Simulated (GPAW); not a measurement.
# rock-salt (TiC)₁₋ₓ(ZrC)ₓ at x = 0.875: the C K absorption edge, part 2 of 3

What does the C K edge look like in rock-salt (TiC)₁₋ₓ(ZrC)ₓ at x = 0.875?

GPAW 26.7.0; X-ray absorption from dipole matrix elements to empty bands, plane-wave PAW LDA.

So far. Step 3 (Ground state of the crystal): The mesh shows no gap, so the system is treated as a metal and the core electron is put at the Fermi level (neutral cell).

## 5. Spectrum with XCH, C atom 2

The holes are 6.6 Å apart. In GPAW the data set carries the hole's charge, so charge=0 means a charged cell and charge=-1 a neutral one. The excited electron is kept in the cell, where it fills the lowest empty states and screens the hole. After the field has converged, empty bands are computed with the density fixed and the dipole matrix elements are summed.

The absorber has 1 Ti at 2.28 Å, 4 Zr at 2.33 Å and 1 Zr at 2.37 Å (distorted octahedral).

xas.py

```python
import numpy as np
from ase import Atoms
from ase.parallel import parprint, paropen
from gpaw import GPAW, PW, FermiDirac, Mixer, MixerDif, setup_paths
from gpaw.test import gen
setup_paths.insert(0, '.')
gen('C', name='fch1s', xcname='LDA', corehole=(1, 0, 1), write_xml=True)
from gpaw.mpi import world
world.barrier()

atoms = Atoms('ZrCZrCZrCZrCZrCZrCZrCTiC',
    cell=[[0, 4.6535, 4.6535],
     [4.6535, 0, 4.6535],
     [4.6535, 4.6535, 0]],
    scaled_positions=[[0.0004196, 0.999814, 0.0001349],
     [0.7456658, 0.2543708, 0.2546899],
     [0.9999792, 0.9998209, 0.5004089],
     [0.7456727, 0.2542605, 0.746111],
     [0.0001255, 0.5000511, 0.0000993],
     [0.7462647, 0.7457804, 0.2540541],
     [0.0001548, 0.4998949, 0.5001351],
     [0.7501038, 0.749552, 0.7500108],
     [0.5003936, 0.9996588, 0.0003247],
     [0.2503079, 0.249499, 0.2503131],
     [0.5003639, 0.9995407, 0.5002084],
     [0.2551138, 0.2546258, 0.7449603],
     [0.5003431, 0.4998504, 0.9999395],
     [0.2547676, 0.7450322, 0.2552202],
     [0.4994896, 0.4995689, 0.5001358],
     [0.2543507, 0.7457716, 0.7461569]],
    pbc=True)
atoms.calc = calc = GPAW(legacy_gpaw=True, mode=PW(500, force_complex_dtype=True), xc='LDA', setups={1: 'fch1s'},
    kpts={'size': (4, 4, 4), 'gamma': True}, occupations=FermiDirac(0.1),
    charge=-1, mixer=Mixer(0.1, 5, 50), maxiter=150,
    convergence={'density': 0.0001, 'eigenstates': 1e-6}, txt='scf.txt')
energy = atoms.get_potential_energy() + calc.get_reference_energy()
ef = calc.get_fermi_level()
out = dict(energy=energy, fermi=ef, forces=atoms.get_forces().tolist())
parprint(f'all-electron energy {energy:.4f} eV, Fermi level {ef:.4f} eV')
ev = np.array([[calc.get_eigenvalues(k, s) for k in range(len(calc.get_ibz_k_points()))] for s in range(calc.get_number_of_spins())])
out['homo'], out['lumo'], out['counts'] = ev[ev < ef].max(), ev[ev > ef].min(), sorted(set((ev < ef).sum((0, 2)).tolist()))
out['filled'] = (ev[:, 0] < ef).sum(1).tolist()

from ase.units import Ha
from gpaw.xas import dipole_matrix_elements
nb = int(calc.get_number_of_electrons() / 2) + 145
top, nb = nb, nb + 8 + nb // 12
nscf = calc.fixed_density(kpts={'size': (6, 6, 6), 'gamma': True}, nbands=nb,
    convergence={'bands': top, 'eigenstates': 5e-3}, maxiter=60, txt='nscf.txt')
cell = atoms.cell.array
ops = [cell.T @ U.T @ np.linalg.inv(cell.T) for U in nscf.wfs.kd.symmetry.op_scc]
E = np.arange(-6, 30, 0.1)
fwhm = np.interp(E, [4, 25], [0.9, 3.5])
Y, X, zero, highest = 0, 0, 1e9, 1e9
for spin in range(nscf.get_number_of_spins()):
    wfs = nscf.wfs
    mine = wfs.bd.get_slice()  # this rank's bands
    A = dipole_matrix_elements(wfs.setups[1])
    eps = np.zeros((wfs.kd.nibzkpts, nb))
    d = np.zeros((3, A.shape[1], wfs.kd.nibzkpts, nb), complex)
    for kpt in wfs.kpt_u:
        if kpt.s == spin and 1 in kpt.P_ani:
            eps[kpt.k, mine] = kpt.eps_n * Ha
            d[:, :, kpt.k, mine] = (kpt.weight * wfs.nspins / 2) ** 0.5 * np.inner(A, kpt.P_ani[1])
    world.sum(eps)
    world.sum(d)
    T = np.einsum('amkn,bmkn->abkn', d, d.conj()).real
    T = sum(np.einsum('ai,ijkn,bj->abkn', R, T, R) for R in ops) / len(ops)
    empty = eps > ef
    zero, highest = min(zero, eps[empty].min()), min(highest, eps[:, top - 1].min())
    lines = [(eps, T, empty)] if spin == 0 else lines + [(eps, T, empty)]
for eps, T, empty in lines:
    f = np.einsum('aakn->akn', T).reshape(3, -1)
    x = eps.ravel() - zero
    w = np.interp(x, E, fwhm) / 2.35482
    g = np.exp(-0.5 * ((E[:, None] - x) / w) ** 2) / (w * (2 * np.pi) ** 0.5)
    Y = Y + (f * empty.ravel()) @ g.T
    X = X + (f * ~empty.ravel()) @ g.T
out.update(E=E.round(2).tolist(), xas=Y.tolist(), xes=X.tolist(), zero=zero, valid=highest - zero, nk=len(eps), nb=nb)
for i in range(0, len(E), 10):
    parprint(f'{E[i]:7.2f}', *(f'{v:10.3e}' for v in Y[:, i]))
import json
with paropen('out.json', 'w') as f:
    json.dump(out, f)
```

Run with:

```
$ OMP_NUM_THREADS=1 mpirun -n 4 gpaw python xas.py
```

Numbers of over 12 decimals in the logs are rounded to 6 here.

The program printed:

```text
Input parameters:
  charge: -1
  convergence: {density: 0.0001,
                eigenstates: 1e-06}
  kpts: {gamma: True,
         size: (4, 4, 4)}
  maxiter: 150
  mixer: {backend: pulay,
          beta: 0.1,
          method: separate,
          nmaxold: 5,
          weight: 50}
  mode: {ecut: 500.0,
         force_complex_dtype: True,
         name: pw}
  occupations: {fixmagmom: False,
                name: fermi-dirac,
                width: 0.1}
  setups: {1: fch1s}

Initialize ...

[... PAW data sets ...]

Reference energy: -715528.817231  # eV

Spin-paired calculation

[... convergence settings ...]
Symmetries present (total): 1
  [... symmetry matrices ...]

64 k-points: 4 x 4 x 4 Monkhorst-Pack grid + [1/8,1/8,1/8]
36 k-points in the irreducible part of the Brillouin zone
       k-points in crystal coordinates                weights
   0:     0.00000000    0.00000000    0.00000000          1/64
   1:     0.00000000    0.00000000    0.25000000          2/64
   2:     0.00000000    0.00000000    0.50000000          1/64
   3:     0.00000000    0.25000000   -0.25000000          2/64
   4:     0.00000000    0.25000000    0.00000000          2/64
   5:     0.00000000    0.25000000    0.25000000          2/64
   6:     0.00000000    0.25000000    0.50000000          2/64
   7:     0.00000000    0.50000000    0.00000000          1/64
   8:     0.00000000    0.50000000    0.25000000          2/64
   9:     0.00000000    0.50000000    0.50000000          1/64
          ...
  35:     0.50000000    0.50000000    0.50000000          1/64

Wave functions: Plane wave expansion
  Cutoff energy: 500.000 eV
  Number of coefficients (min, max): 5029, 5124
  Pulay-stress correction: 0.000000 eV/Ang^3 (de/decut=0.000000)
  Using FFTW library
  Wavefunction extrapolation:
    Improved wavefunction reuse through dual PAW basis

Occupation numbers: Fermi-Dirac:
  width: 0.1000  # eV

Eigensolver
   Davidson(niter=2)

Densities:
  Coarse grid: 35*35*35 grid
  Fine grid: 70*70*70 grid
  Total Charge: 0.000000

Density mixing:
  Method: separate
  Backend: pulay
  Linear mixing parameter: 0.1
  old densities: 5
  Width of damping distribution: 1.1
  Damping of long wavelength oscillations: 50

[... Hamiltonian set-up ...]
Number of atoms: 16
Number of atomic orbitals: 136
Number of bands in calculation: 82
Number of valence electrons: 129
Bands to converge: occupied

... initialized

Initializing position-dependent things.

Density initialized from atomic densities
Creating initial wave functions:
  82 bands from LCAO basis set

                       Zr

                       C

                C    Zr
              Zr C     Zr

          C     Ti   C
              C
                C
             Zr
         C    Zr
       Zr

Atomic positions and initial magnetic moments

Positions:
   0 Zr     4.653262    0.002580    4.654587    ( 0.0000,  0.0000,  0.0000)
   1 C      2.368914    4.655155    4.653670    ( 0.0000,  0.0000,  0.0000)
   2 Zr     6.981319    6.982056    9.306070    ( 0.0000,  0.0000,  0.0000)
   3 C      4.655229    6.942015    4.653189    ( 0.0000,  0.0000,  0.0000)
   4 Zr     2.327450    0.001046    2.327572    ( 0.0000,  0.0000,  0.0000)
   5 C      4.652730    4.654984    6.943232    ( 0.0000,  0.0000,  0.0000)
   6 Zr     4.653640    2.328099    2.326981    ( 0.0000,  0.0000,  0.0000)
[...]
13 C      4.654675    2.373228    4.652568    ( 0.0000,  0.0000,  0.0000)
  14 Ti     4.652126    4.651757    4.649119    ( 0.0000,  0.0000,  0.0000)
  15 C      6.942689    4.655862    4.654069    ( 0.0000,  0.0000,  0.0000)

Unit cell:
           periodic     x           y           z      points  spacing
  1. axis:    yes    0.000000    4.653500    4.653500    35     0.1535
  2. axis:    yes    4.653500    0.000000    4.653500    35     0.1535
  3. axis:    yes    4.653500    4.653500    0.000000    35     0.1535

  Lengths:   6.581043   6.581043   6.581043
  Angles:   60.000000  60.000000  60.000000

Effective grid spacing dv^(1/3) = 0.1675

iter:   1  -201.972080
iter:   2  -188.168931   -0.43  -0.87
iter:   3  -177.377121   +0.09  -1.00
iter:   4  -177.187616   -1.15  -1.44
iter:   5  -177.335946   -1.85  -1.45
iter:   6  -177.105864   -1.17  -1.49
iter:   7  -176.983192   -2.32  -2.09
iter:   8  -176.996126   -2.72  -2.20
iter:   9  -176.976009c  -2.63  -2.41
iter:  10  -176.972073c  -3.46  -2.79
iter:  11  -176.969258c  -3.43  -2.90
iter:  12  -176.969004c  -4.28  -3.25
iter:  13  -176.968829c  -5.11  -3.40
iter:  14  -176.968743c  -5.19  -3.53
iter:  15  -176.968730c  -5.64  -3.73
iter:  16  -176.968712c  -5.58  -3.97
iter:  17  -176.968709c  -6.76c -4.29c

Converged after 17 iterations.

Dipole moment: (0.040960, -0.183969, 0.078698) |e|*Ang

Energy contributions relative to reference atoms: (reference = -715528.817231)

Kinetic:       +103.209831
Potential:     -125.491836
External:        +0.000000
XC:            -156.995127
Entropy (-ST):   -0.113836
Local:           +2.365341
SIC:             +0.000000
--------------------------
Free energy:   -177.025626
Extrapolated:  -176.968709

Showing only first 2 kpts
 Kpt  Band  Eigenvalues  Occupancy
  0    62     10.20140    1.78666
  0    63     10.39945    1.07221
  0    64     11.07175    0.00278
  0    65     11.07663    0.00264

  1    62      9.78779    1.99619
  1    63      9.79855    1.99576
  1    64     10.24961    1.67592
[...]
Fermi level: 10.41392

No gap
No difference between direct/indirect transitions

Forces in eV/Ang:
  0 Zr   -0.16183   -0.00984   -0.00838
  1 C    -0.15671    0.00336    0.00175
  2 Zr    0.00481    0.00928    0.02991
  3 C    -0.02802    0.01774   -0.00024
  4 Zr    0.00316    0.02587    0.00213
  5 C    -0.00606   -0.00077   -0.00161
  6 Zr   -0.01797   -0.00003   -0.00827
[...]
13 C    -0.01619   -0.03880    0.01445
 14 Ti    0.28686    0.02273    0.02027
 15 C     0.02384   -0.01063   -0.01233
Scalar-relativistic atomic LDA calculation for C (Carbon, Z=6)
Core hole in 1s state (1s occupation: 1.0)
300 radial gridpoints.
|------------------------------------------------|
|------------------------------------------------|
[... the atom generator's iteration count ...]

Energy contributions:
-------------------------
Kinetic:      +26.191319
XC:            -3.250568
Potential:    -49.301465
-------------------------
Total:        -26.360713

state      eigenvalue         ekin         rmax
-----------------------------------------------
1s^1.0 :   -12.242791    17.075241        0.169
2s^2.0 :    -1.088966     2.357774        1.067
2p^2.0 :    -0.788324     2.200265        0.916
-----------------------------------------------
(units: Bohr and Hartree)

Generating PAW setup
Kinetic energy of the core from tauc = 17.083225
Cutoffs:
rc(s)=1.200
rc(p)=1.200
rc(d)=1.200
rc(vbar)=1.080
rc(comp)=1.200
rc(nct)=1.200

Kinetic energy of the core states: 17.075241
Charge: 1.0
Core electrons: 1.0
Valence electrons: 4.0
Pseudo-core charge: 0.009839
Shape function alpha=6.944
Pseudo-electron charge 3.948111
state    eigenvalue         norm
--------------------------------
2s(2) :    -1.088966     1.079442
*s    :    -0.088966
2p(2) :    -0.788324     0.889693
*p    :     0.211676
*d    :     0.000000
--------------------------------

Diagonalizing with gridspacing h=0.050

state   all-electron     PAW
-------------------------------
2s:      -1.088966    -1.089850
2p:      -0.788324    -0.789871
*d:                   -0.068511
*f:                   -0.014334
-------------------------------
all-electron energy -715705.7859 eV, Fermi level 10.4139 eV
[...]
27.00  2.782e-04  2.984e-04  2.985e-04
  28.00  2.598e-04  2.926e-04  2.927e-04
  29.00  2.194e-04  2.451e-04  2.451e-04
```

Elapsed: 14 min, on 4 MPI ranks of Arm Neoverse V2, shared host; peak memory 1.3 GiB; 57 min of CPU time.

The C K spectrum, C atom 2, excited-electron core hole (neutral cell) (energy from the lowest empty level; intensity scaled to a mean of 1 over the first 20 eV):

| E (eV) | isotropic | ε ∥ x | ε ∥ y |
| --- | --- | --- | --- |
| -2.0 | 0.00 | 0.00 | 0.00 |
| -1.5 | 0.00 | 0.00 | 0.00 |
| -1.0 | 0.00 | 0.00 | 0.00 |
| -0.5 | 0.08 | 0.06 | 0.09 |
| 0.0 | 0.41 | 0.34 | 0.44 |
| 0.5 | 0.76 | 0.65 | 0.81 |
| 1.0 | 0.89 | 0.68 | 0.99 |
| 1.5 | 0.99 | 0.64 | 1.17 |
| 2.0 | 1.17 | 0.78 | 1.36 |
| 2.5 | 1.31 | 1.24 | 1.34 |
| 3.0 | 1.46 | 2.07 | 1.16 |
| 3.5 | 1.69 | 3.08 | 1.00 |
| 4.0 | 1.86 | 3.06 | 1.27 |
| 4.5 | 1.76 | 2.06 | 1.61 |
| 5.0 | 1.24 | 1.09 | 1.32 |
| 5.5 | 0.75 | 0.61 | 0.82 |
| 6.0 | 0.73 | 0.82 | 0.68 |
| 6.5 | 0.83 | 1.04 | 0.73 |
| 7.0 | 0.94 | 1.02 | 0.90 |
| 7.5 | 1.16 | 1.02 | 1.23 |
| 8.0 | 1.38 | 1.05 | 1.54 |
| 8.5 | 1.53 | 1.04 | 1.78 |
| 9.0 | 1.62 | 1.05 | 1.91 |
| 9.5 | 1.58 | 1.07 | 1.84 |
| 10.0 | 1.43 | 1.08 | 1.61 |
| 10.5 | 1.28 | 1.15 | 1.35 |
| 11.0 | 1.21 | 1.28 | 1.17 |
| 11.5 | 1.21 | 1.43 | 1.10 |
| 12.0 | 1.26 | 1.53 | 1.12 |
| 12.5 | 1.32 | 1.53 | 1.21 |
| 13.0 | 1.33 | 1.41 | 1.29 |
| 13.5 | 1.23 | 1.19 | 1.26 |
| 14.0 | 1.03 | 0.95 | 1.07 |
| 14.5 | 0.79 | 0.75 | 0.81 |
| 15.0 | 0.59 | 0.60 | 0.58 |
| 15.5 | 0.47 | 0.52 | 0.44 |
| 16.0 | 0.42 | 0.47 | 0.39 |
| 16.5 | 0.39 | 0.44 | 0.37 |
| 17.0 | 0.36 | 0.39 | 0.35 |
| 17.5 | 0.33 | 0.34 | 0.32 |
| 18.0 | 0.30 | 0.31 | 0.29 |
| 18.5 | 0.28 | 0.30 | 0.28 |
| 19.0 | 0.29 | 0.31 | 0.28 |
| 19.5 | 0.30 | 0.32 | 0.29 |
| 20.0 | 0.32 | 0.33 | 0.31 |
| 20.5 | 0.33 | 0.34 | 0.32 |
| 21.0 | 0.34 | 0.35 | 0.33 |
| 21.5 | 0.36 | 0.38 | 0.35 |
| 22.0 | 0.41 | 0.43 | 0.39 |
| 22.5 | 0.47 | 0.50 | 0.45 |
| 23.0 | 0.55 | 0.59 | 0.53 |
| 23.5 | 0.63 | 0.67 | 0.61 |
| 24.0 | 0.72 | 0.76 | 0.70 |
| 24.5 | 0.81 | 0.84 | 0.80 |
| 25.0 | 0.91 | 0.93 | 0.90 |
| 25.5 | 1.01 | 1.02 | 1.00 |
| 26.0 | 1.11 | 1.10 | 1.11 |
| 26.5 | 1.19 | 1.16 | 1.20 |
| 27.0 | 1.23 | 1.18 | 1.26 |
| 27.5 | 1.23 | 1.15 | 1.27 |
| 28.0 | 1.19 | 1.10 | 1.24 |
| 28.5 | 1.11 | 1.02 | 1.15 |
| 29.0 | 1.00 | 0.93 | 1.04 |
| 29.5 | 0.88 | 0.83 | 0.90 |

Main maxima below 24 eV (height): 4.1 eV (1.87), 9.1 eV (1.62) and 12.8 eV (1.33). A K edge sees empty p states; the first features are C p mixed into the empty d states of the Ti and Zr neighbours, and the broad ones above probably into the cations' higher empty bands.

The total-energy difference is 284.86 eV. One term is added: -6.67 eV, since the hole is spin-paired here and a spin-polarised one costs that much less in the free atom (computed apart). The photon energy is then 278.19 eV. The functional leaves an error in such absolute values: in the free atom LDA prices this hole 2.9 eV below PBE (computed apart), and PBE is itself good to a few eV.

## 6. Reference energy of the cell

The absorbing element, whose data set is made anew, changes for the next run, so it gets a reference energy of its own.

scf.py

```python
import numpy as np
from ase import Atoms
from ase.parallel import parprint, paropen
from gpaw import GPAW, PW, FermiDirac, Mixer, MixerDif, setup_paths
from gpaw.test import gen
setup_paths.insert(0, '.')
gen('Ti', name='nch1s', xcname='LDA', corehole=(1, 0, 0), write_xml=True)
from gpaw.mpi import world
world.barrier()

atoms = Atoms('ZrCZrCZrCZrCZrCZrCZrCTiC',
    cell=[[0, 4.6535, 4.6535],
     [4.6535, 0, 4.6535],
     [4.6535, 4.6535, 0]],
    scaled_positions=[[0.0004196, 0.999814, 0.0001349],
     [0.7456658, 0.2543708, 0.2546899],
     [0.9999792, 0.9998209, 0.5004089],
     [0.7456727, 0.2542605, 0.746111],
     [0.0001255, 0.5000511, 0.0000993],
     [0.7462647, 0.7457804, 0.2540541],
     [0.0001548, 0.4998949, 0.5001351],
     [0.7501038, 0.749552, 0.7500108],
     [0.5003936, 0.9996588, 0.0003247],
     [0.2503079, 0.249499, 0.2503131],
     [0.5003639, 0.9995407, 0.5002084],
     [0.2551138, 0.2546258, 0.7449603],
     [0.5003431, 0.4998504, 0.9999395],
     [0.2547676, 0.7450322, 0.2552202],
     [0.4994896, 0.4995689, 0.5001358],
     [0.2543507, 0.7457716, 0.7461569]],
    pbc=True)
atoms.calc = calc = GPAW(legacy_gpaw=True, mode=PW(500, force_complex_dtype=True), xc='LDA', setups={14: 'nch1s'},
    kpts={'size': (4, 4, 4), 'gamma': True}, occupations=FermiDirac(0.1),
    charge=0, mixer=Mixer(0.1, 5, 50), maxiter=150,
    convergence={'density': 0.0001, 'eigenstates': 1e-6}, txt='scf.txt')
energy = atoms.get_potential_energy() + calc.get_reference_energy()
ef = calc.get_fermi_level()
out = dict(energy=energy, fermi=ef, forces=atoms.get_forces().tolist())
parprint(f'all-electron energy {energy:.4f} eV, Fermi level {ef:.4f} eV')
ev = np.array([[calc.get_eigenvalues(k, s) for k in range(len(calc.get_ibz_k_points()))] for s in range(calc.get_number_of_spins())])
out['homo'], out['lumo'], out['counts'] = ev[ev < ef].max(), ev[ev > ef].min(), sorted(set((ev < ef).sum((0, 2)).tolist()))
out['filled'] = (ev[:, 0] < ef).sum(1).tolist()
import json
with paropen('out.json', 'w') as f:
    json.dump(out, f)
```

Run with:

```
$ OMP_NUM_THREADS=1 mpirun -n 4 gpaw python scf.py
```

The program printed:

```text
Input parameters:
  convergence: {density: 0.0001,
                eigenstates: 1e-06}
  kpts: {gamma: True,
         size: (4, 4, 4)}
  maxiter: 150
  mixer: {backend: pulay,
          beta: 0.1,
          method: separate,
          nmaxold: 5,
          weight: 50}
  mode: {ecut: 500.0,
         force_complex_dtype: True,
         name: pw}
  occupations: {fixmagmom: False,
                name: fermi-dirac,
[...]
4s(2) :    -0.168799     0.990650
3p(6) :    -1.425558     0.436626
4p(0) :    -0.056429     0.981035
3d(2) :    -0.164024     0.588737
*d    :     0.835976
--------------------------------

Diagonalizing with gridspacing h=0.050

state   all-electron     PAW
-------------------------------
3s:      -2.287902    -2.288205
3p:      -1.425558    -1.426242
3d:      -0.164024    -0.164519
*f:                    0.065395
-------------------------------
all-electron energy -715990.6483 eV, Fermi level 10.1533 eV
[key lines of the parts left out:]
Converged after 16 iterations.
Dipole moment: (0.107756, -0.183553, 0.078690) |e|*Ang
Free energy:   -160.381517
Fermi level: 10.15331
```

Run time: 2.1 min. Hardware: 4 MPI ranks; peak memory 0.43 GiB.

Reference energy: -715990.648 eV with the cores included.

(Continued in part 3 of 3.)

[Banner, clock and machine lines of the logs are left out without a mark of their own.]

[Logs are printed without paths, hosts, clocks, repeated set-up lines and the standing remarks that a program may print on its own settings, such as how far it seeks lower states.]

[Hosts, paths, dates, database ids (printed as entryN), source tags and the programs' standing remarks are cut or masked in the printed files.]

[Lists of maxima count a maximum above −3 eV only where it reaches 4 % of the highest in the window and stands out from its surroundings by 2 % of it (1.5 % where it reaches 55 %); shoulders and weaker maxima are passed over, and of the rest the first, up to two pre-edge ones and the few strongest are named.]
